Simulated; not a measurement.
# Relaxing random alloy of the monoclinic HfO2-TiO2 line, x = 0.0625 (96 atoms), part 2 of 4

Aim: bring random alloy of the monoclinic HfO2-TiO2 line, x = 0.0625 (96 atoms) to a nearby minimum of the energy and see what moves.

Kohn-Sham DFT, PBE, PAW (set soft_2), plane waves.

The cell: 30 Hf, 64 O and 2 Ti. The host structure and its lattice constant were typed by rule, without a check against the phase diagram. Spin–orbit coupling is left out.

So far. Step 2 (Single point at the start): Neighbours are counted within 2.82 Å (O-Hf), 2.68 Å (O-Ti).

**3. Cell and atoms relaxed**

Cell and atoms are freed together, to release stress as well as forces.

Contents of input.yaml:

```yaml
crystal:
  lattice:
    - [10.24762, 0.0, 0.0]
    - [0.0, 10.3473, 0.0]
    - [-1.76883, 0.0, 10.45795]
  atoms:
    [... the 96 atom lines of step 2 ...]
kpoints:
  mp_grid: { grid: [2, 2, 2] }
hamiltonian:
  xc: pbe
scf:
  occupations: { method: fermi_dirac, width: 0.025 }
output:
  forces: true
relax:
  f_tol: 0.04
  max_steps: 150
  cell: {}
```

Launch:

```sh
> dft run input.yaml --threads 5 --pin off --max-ram 76800MiB --backend cuda --events-out ev --progress --plain --runs-dir out
```

Numbers of over 12 decimals in the logs are rounded to 6 here.

Output:

```text
[...]
GPU FFT provider: cuFFT
GPU libraries: cuBLAS 13.8.2, cuFFT 12.4.0, cuSOLVER 12.3.4
Crystal: 96 atoms, lattice volume = 1108.911 Å³
Basis set: ecut = 420 eV, 21705 PW (Γ), exchange–correlation on 144×144×144 points (8 copies of the dense FFT grid, shifted against one another)
Bands: 713, of which v1, the nominal top of the filled ones, is band 594 counted from 1 (593 counted from 0)
Symmetry: 1 space group operations
[...]
k-points: 8
[...]
GPU buffer pool allocated for 373248 grid points (all kernels)
[...]
SCF iter   1: F=—  HF=-513124.982418 eV  |F-HF|=—  |Δ(HF+E_count)|=         —  Δρ=5.08e-3  dr2=5.92e-1  ethr=1.77e-3  ⟨swp⟩=5.0  Hψ=16955  notcnv=0  defer=775
[...]
SCF iter  11: F=-513124.899829 eV  HF=-513124.899829 eV  |F-HF|=7.86e-9  |Δ(HF+E_count)|=   1.13e-7  Δρ=1.95e-6  dr2=4.91e-8  ethr=8.42e-12  ⟨swp⟩=3.9  Hψ=15893  notcnv=0
SCF 1 converged in 11 iterations: F = -513124.899829 eV  dr2 = 4.91e-8
[...]
relax step   1: F+E_penalty+E_count = -513124.89982887 eV  Δ(F+E_penalty+E_count) = +0.000e0 eV  max|allowed force component| = 1.739e0 eV/Å  Δτ_max = 0.0000 Å  P = +3.929 GPa  Ω = 1108.911 Å³  (11 SCF iters, dr2 threshold 1.00e-7 eV, accepted)
[... from here on, the SCF cycles and remarks between the steps are left out ...]
relax step   2: F+E_penalty+E_count = -513126.24271569 eV  Δ(F+E_penalty+E_count) = -1.343e0 eV  max|allowed force component| = 6.947e-1 eV/Å  Δτ_max = 0.1162 Å  P = -1.241 GPa  Ω = 1126.349 Å³  energy of the carried Pulay correction = -8.362e-2 eV  (9 SCF iters, dr2 threshold 9.60e-6 eV, accepted)
relax step   3: F+E_penalty+E_count = -513126.65358363 eV  Δ(F+E_penalty+E_count) = -4.109e-1 eV  max|allowed force component| = 5.715e-1 eV/Å  Δτ_max = 0.0390 Å  P = -0.547 GPa  Ω = 1124.617 Å³  energy of the carried Pulay correction = -7.538e-2 eV  (7 SCF iters, dr2 threshold 9.60e-6 eV, accepted)
relax step   4: F+E_penalty+E_count = -513126.77959484 eV  Δ(F+E_penalty+E_count) = -1.260e-1 eV  max|allowed force component| = 4.316e-1 eV/Å  Δτ_max = 0.0286 Å  P = +0.125 GPa  Ω = 1121.835 Å³  energy of the carried Pulay correction = -6.210e-2 eV  (6 SCF iters, dr2 threshold 9.60e-6 eV, accepted)
relax step   5: F+E_penalty+E_count = -513126.84831837 eV  Δ(F+E_penalty+E_count) = -6.872e-2 eV  max|allowed force component| = 1.706e-1 eV/Å  Δτ_max = 0.0409 Å  P = +0.179 GPa  Ω = 1122.380 Å³  energy of the carried Pulay correction = -6.471e-2 eV  (6 SCF iters, dr2 threshold 9.60e-6 eV, accepted)
relax step   6: F+E_penalty+E_count = -513126.86835026 eV  Δ(F+E_penalty+E_count) = -2.003e-2 eV  max|allowed force component| = 1.045e-1 eV/Å  Δτ_max = 0.0261 Å  P = +0.075 GPa  Ω = 1123.301 Å³  energy of the carried Pulay correction = -6.910e-2 eV  (7 SCF iters, dr2 threshold 1.82e-6 eV, accepted)
relax step   7: F+E_penalty+E_count = -513126.87565772 eV  Δ(F+E_penalty+E_count) = -7.307e-3 eV  max|allowed force component| = 1.191e-1 eV/Å  Δτ_max = 0.0299 Å  P = -0.003 GPa  Ω = 1124.245 Å³  energy of the carried Pulay correction = -7.360e-2 eV  (7 SCF iters, dr2 threshold 6.83e-7 eV, accepted)
relax step   8: F+E_penalty+E_count = -513126.87825757 eV  Δ(F+E_penalty+E_count) = -2.600e-3 eV  max|allowed force component| = 4.643e-2 eV/Å  Δτ_max = 0.0312 Å  P = -0.008 GPa  Ω = 1125.197 Å³  energy of the carried Pulay correction = -7.814e-2 eV  (8 SCF iters, dr2 threshold 8.87e-7 eV, accepted)
relax step   9: F+E_penalty+E_count = -513126.87899615 eV  Δ(F+E_penalty+E_count) = -7.386e-4 eV  max|allowed force component| = 7.142e-2 eV/Å  Δτ_max = 0.0151 Å  P = -0.019 GPa  Ω = 1125.230 Å³  energy of the carried Pulay correction = -7.830e-2 eV  (8 SCF iters, dr2 threshold 1.35e-7 eV, accepted)
relax step  10: F+E_penalty+E_count = -513126.87955531 eV  Δ(F+E_penalty+E_count) = -5.592e-4 eV  max|allowed force component| = 7.069e-3 eV/Å  Δτ_max = 0.0074 Å  P = -0.002 GPa  Ω = 1125.256 Å³  energy of the carried Pulay correction = -7.842e-2 eV  (6 SCF iters, dr2 threshold 3.19e-7 eV, accepted)
relax step  11: F+E_penalty+E_count = -513126.96044877 eV  Δ(F+E_penalty+E_count) = -8.089e-2 eV  max|allowed force component| = 7.206e-3 eV/Å  Δτ_max = 0.0000 Å  P = +0.130 GPa  Ω = 1125.256 Å³  stress off target by 1.55e-1 GPa  SCF on the basis re-selected at this cell (its energy is not comparable with the rows above)  (8 SCF iters)
relax step  12: F+E_penalty+E_count = -513126.95696780 eV  Δ(F+E_penalty+E_count) = +3.481e-3 eV  max|allowed force component| = 2.691e-3 eV/Å  Δτ_max = 0.0025 Å  P = -0.010 GPa  Ω = 1126.049 Å³  energy of the carried Pulay correction = -3.832e-3 eV  (7 SCF iters, dr2 threshold 6.00e-8 eV, accepted)
relax step  13: F+E_penalty+E_count = -513126.96081535 eV  Δ(F+E_penalty+E_count) = -3.848e-3 eV  max|allowed force component| = 2.663e-3 eV/Å  Δτ_max = 0.0000 Å  P = -0.008 GPa  Ω = 1126.049 Å³  stress off target by 1.84e-2 GPa  SCF on the basis re-selected at this cell (its energy is not comparable with the rows above)  (5 SCF iters)
[...]
SCF converged after 5 iterations
Free energy (F): -513126.960815 eV
[...]
Internal energy: -513126.960815 eV  (E = F + TS)
E sigma→0 (E₀):  -513126.960815 eV
Fermi energy:    14.795920 eV
[...]
--- Forces (eV/Å), atoms counted from 1 ---
  atom   1  Hf    -0.00041011     0.00126940     0.00017137
  atom   2  Hf     0.00070226    -0.00099792    -0.00060917
  atom   3  Hf     0.00074421    -0.00033142    -0.00058264
  atom   4  Hf    -0.00214826    -0.00007728     0.00137609
  atom   5  O     -0.00062047    -0.00030035     0.00038868
  atom   6  O      0.00102456     0.00080718    -0.00033066
  atom   7  O     -0.00010777     0.00035328     0.00039995
  atom   8  O     -0.00113476    -0.00233456    -0.00001933
  atom   9  O     -0.00007184    -0.00067445    -0.00085312
  atom  10  O      0.00037170     0.00026208     0.00036329
  atom  11  O      0.00007934     0.00098182     0.00200604
  atom  12  O      0.00059965     0.00111431    -0.00053636
  atom  13  Ti    -0.00089408    -0.00054928    -0.00058372
  atom  14  Hf    -0.00053310    -0.00234692    -0.00066685
[...]
atom  95  O     -0.00058281    -0.00144553     0.00250972
  atom  96  O      0.00006008     0.00070537    -0.00190198
  max |Σ_I F_I| component: 5.94e-6 eV/Å
--- Stress (GPa, compression-positive) ---
       -0.018388       0.000644      -0.000212
        0.000644      -0.004477       0.000358
       -0.000212       0.000358       0.000040
  P = ⅓ Tr σ = -0.0076 GPa (-0.076 kbar)
--- Band table (eV; the first three rows and the last of 8) ---
[...]
--- Relaxed structure (11 steps of the walk, 11 accepted, 2 SCFs on fresh bases) ---
  F+E_penalty+E_count = -513126.96081535 eV   max|allowed force component| = 2.663e-3 eV/Å   (the final SCF, on the basis selected at the relaxed cell)
  cell:  # Å, volume = 1126.0489 Å³
    - [10.290536, 0.00300262, -0.010604]
    - [0.00303183, 10.390310, 0.000910038]
    - [-1.787059, 0.00040149, 10.533356]
  atoms:
    - { symbol: Hf, position: [0.137091, 0.020713, 0.104422] }
    - { symbol: Hf, position: [0.362059, 0.271849, 0.147422] }
    - { symbol: Hf, position: [0.364046, 0.479134, 0.398027] }
    - { symbol: Hf, position: [0.137623, 0.227106, 0.358073] }
[...]
- { symbol: O, position: [0.723447, 0.871824, 0.986124] }
```

The job ended after 60 s (1 × NVIDIA H100 80GB HBM3 with 5 threads of AMD EPYC 7R13 (Zen 3), shared host; peak memory 1.6 GiB).

That memory is the host's; the program planned up to 18.8 GiB on the GPU.

The program notes that the band table was not solved further than the SCF left it.

The steps of the relaxation:

```tsv
step	energy less that of the first step (eV)	largest force component (eV/Å)	pressure (GPa)	volume (Å³)
1	0.0000	1.7395	3.93	1108.91
2	-1.3429	0.6947	-1.24	1126.35
3	-1.7538	0.5715	-0.55	1124.62
4	-1.8798	0.4316	0.13	1121.84
5	-1.9485	0.1706	0.18	1122.38
6	-1.9685	0.1045	0.07	1123.30
7	-1.9758	0.1191	0.00	1124.24
8	-1.9784	0.0464	-0.01	1125.20
9	-1.9792	0.0714	-0.02	1125.23
10	-1.9797	0.0071	0.00	1125.26
11*	-2.0606	0.0072	0.13	1125.26
12	-2.0571	0.0027	-0.01	1126.05
13*	-2.0610	0.0027	-0.01	1126.05
```

Relaxation steps marked * repeat the geometry before them on a plane-wave basis chosen anew for their cell, so energy and pressure can jump there.

```tsv
cell as run	before	after	change
a (Å)	10.248	10.291	+0.4 %
b (Å)	10.347	10.390	+0.4 %
c (Å)	10.606	10.684	+0.7 %
β (°)	99.60	99.69	+0.1 %
γ (°)	90.00	89.97	-0.0 %
volume (Å³/atom)	11.55	11.73	+1.5 %
```

The atoms that moved most (Å, as changes of fractional coordinates times the final cell):

```tsv
atom	dx	dy	dz	length
Ti86	0.147	0.065	-0.022	0.162
O41	-0.113	0.040	-0.058	0.134
O17	-0.007	-0.129	-0.020	0.131
O45	-0.021	0.074	-0.100	0.126
O78	0.049	-0.069	-0.087	0.122
O22	-0.063	-0.054	0.087	0.120
O8	-0.048	-0.033	0.103	0.118
O93	0.083	-0.063	-0.055	0.118
```

The relaxation changed the energy by -21.5 meV/atom, and atoms moved by 0.064 Å r.m.s., 0.16 Å at most.

**4. Local order after relaxation**

Bonds before and after, by the cutoffs listed below:

```tsv
pair	bonds before	bonds after	mean before (Å)	mean after (Å)	spread before (Å)	spread after (Å)
O-Hf	210	210	2.146	2.160	0.080	0.080
O-Ti	14	14	2.156	2.108	0.082	0.166
```

Density 9.55 g/cm³, 11.73 Å³ an atom.

Pair distribution functions g(r), in bins of 0.2 Å:

```tsv
r (Å)	total	O-O	O-Hf	O-Ti	Hf-Hf	Hf-Ti	Ti-Ti
1.80	0.06	0.00	0.00	1.99	0.00	0.00	0.00
2.00	1.45	0.00	3.14	5.09	0.00	0.00	0.00
2.20	3.12	0.00	7.30	2.90	0.00	0.00	0.00
2.40	0.12	0.11	0.09	1.21	0.00	0.00	0.00
2.60	1.33	2.98	0.00	0.00	0.00	0.00	0.00
2.80	1.02	2.29	0.00	0.00	0.00	0.00	0.00
3.00	1.04	2.35	0.00	0.00	0.00	0.00	0.00
3.20	0.21	0.45	0.00	0.00	0.00	0.72	0.00
3.40	0.84	0.25	0.00	0.00	6.78	5.21	0.00
3.60	1.02	1.14	0.74	1.03	1.42	2.94	0.00
3.80	1.19	0.93	1.70	1.48	0.07	0.99	15.70
4.00	1.63	1.51	1.36	1.34	3.50	0.90	0.00
4.20	0.86	0.80	1.13	0.77	0.00	0.88	0.00
4.40	1.13	0.43	2.02	3.25	0.00	0.37	0.00
4.60	0.94	0.51	1.48	0.65	0.67	0.36	0.00
4.80	0.86	0.90	1.02	1.06	0.00	0.00	0.00
5.00	0.56	0.23	1.02	0.99	0.00	0.59	0.00
5.20	1.07	1.62	0.29	0.13	2.12	1.38	0.00
5.40	1.50	2.21	0.91	1.20	0.94	1.30	0.00
5.60	0.78	0.83	0.91	0.90	0.00	0.47	0.00
5.80	1.26	1.12	1.12	0.62	2.50	2.64	0.00
6.00	0.55	0.42	0.72	1.27	0.37	0.00	0.00
6.20	1.06	1.53	0.64	0.55	0.90	0.78	0.00
6.40	0.89	1.20	0.47	0.60	1.20	2.19	0.00
6.60	1.14	0.56	1.56	1.13	1.95	1.02	0.00
6.80	1.19	1.06	1.34	1.66	0.97	1.29	0.00
7.00	0.75	0.33	1.32	1.15	0.21	0.30	0.00
7.20	0.72	0.81	0.65	0.94	0.53	1.28	0.00
```

Bonds by pair of elements; cutoffs follow the first minimum of g(r), held within bounds set by covalent radii, and pairs that aren't listed don't count as bonded:

```tsv
pair A-B	cutoff (Å)	bonds	mean length (Å)	spread (Å)	shortest (Å)	B about A	A about B
O-Hf	2.82	210	2.16	0.08	2.03	3.28	7
O-Ti	2.77	14	2.11	0.166	1.86	0.219	7
```

How many atoms have how many bonded neighbours:

```tsv
element	mean	3	4	7
Hf	7	0	0	30
O	3.5	32	32	0
Ti	7	0	0	2
```

Bond angles (no mean is given where the spread exceeds 20°):

```tsv
angle	count	mean (°)	spread (°)
O-Hf-O	630	-	-
Hf-O-Hf	253	112	15
O-Ti-O	42	-	-
Hf-O-Ti	34	111	13.3
Ti-O-Ti	1	148	0
```

Bond length by coordination (bonds to H left out):

```tsv
element	coordination	atoms	mean bond length (Å)
O	3	32	2.08
O	4	32	2.21
```

First main peaks of g(r), for some of the pairs, lie near 2.61 Å (O-O), 2.16 Å (O-Hf), 2.07 Å (O-Ti), 3.45 Å (Hf-Hf) and 3.39 Å (Hf-Ti). With the cutoffs above, all Hf atoms have 7, 50 % of O atoms have 3 and as many 4 and all Ti atoms have 7 bonded neighbours.

(Continued in part 3 of 4.)

[Logs are printed without paths, hosts, clocks, repeated set-up lines and the standing remarks that a program may print on its own settings, such as how far it seeks lower states.]

[Hosts, paths, dates, database ids (printed as entryN), source tags and the programs' standing remarks are cut or masked in the printed files.]
